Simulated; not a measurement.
# W2N monolayer: energy less the reference against strain, fitted and tested on a withheld row

System: W2N monolayer, 1 N and 2 W in the cell. From the study “W2N monolayer: modes against biaxial strain in the plane of the sheet”.

Method: DFT PBE, scalar-relativistic, plane waves, PAW; PAW set soft_1. Settings shared by all rows: cutoff 420 eV. Spin-orbit coupling is left out, which can matter for the heavy elements here. The runs are without spin polarisation, although the cell has an odd electron count. The starting cell was built on a prototype and not taken from a measurement. Only the zone centre was solved, so an instability at another wavevector cannot show here.

Energies are extrapolated to zero smearing, and E0 is that at rest; the cell is clamped and the atoms are relaxed; all runs use 18×18×1 k points and Methfessel-Paxton smearing of 0.2 eV.

Computed values, one withheld:

```csv
strain (%),energy less the reference (meV/atom)
-3,50.21
-2,21.35
-1,5.12
0,0.00
1,4.45
2,?
3,35.34
4,60.06
5,90.05
```

**Question.** What energy less the reference should the row at strain = 2 % hold? Fit a suitable law to the other rows.

**Law.** Counted from rest, the energy starts with the square of the strain, and a cubic term holds the first anharmonic part. In symbols, E = c2 x² + c3 x³, x in %, with energy less the reference in meV/atom.

**Fit.** Least squares on 7 rows gives c2 = 4.7951 and c3 = -0.24543.

| strain (%) | computed | fit | computed − fit |
| --- | --- | --- | --- |
| -3 | 50.21 | 49.783 | 0.427 |
| -2 | 21.35 | 21.144 | 0.206 |
| -1 | 5.12 | 5.041 | 0.079 |
| 1 | 4.45 | 4.550 | -0.100 |
| 3 | 35.34 | 36.529 | -1.189 |
| 4 | 60.06 | 61.014 | -0.954 |
| 5 | 90.05 | 89.199 | 0.851 |

The cubic term is negative, so stretching costs less than compression of the same size.

**Prediction.** At strain = 2 % the law predicts 17.217 meV/atom. The computed value is 16.52 meV/atom, 0.697 below the prediction. The row lies between fitted rows, so this is an interpolation. The miss is about equal to the rms residual of the fit, 0.686.

Measured cost of this study's runs, whether or not they are used above (PBE, W2N, 3 atoms, cutoff 420 eV), all on 4 threads of Arm Neoverse V1, shared host:

| run | k-mesh | runs | wall time |
| --- | --- | --- | --- |
| cell relaxation | 9×9×1 | 1 | 13 s |
| cell relaxation | 18×18×1 | 2 | 16 to 17 s each |
| DFPT phonons | 18×18×1 | 9 | 81 s to 1.8 min each |
| relaxation of atoms | 18×18×1 | 8 | 11 to 14 s each |

[Logs are printed without paths, hosts, clocks, repeated set-up lines and the standing remarks that a program may print on its own settings, such as how far it seeks lower states.]

[Hosts, paths, dates, database ids (printed as entryN), source tags and the programs' standing remarks are cut or masked in the printed files.]
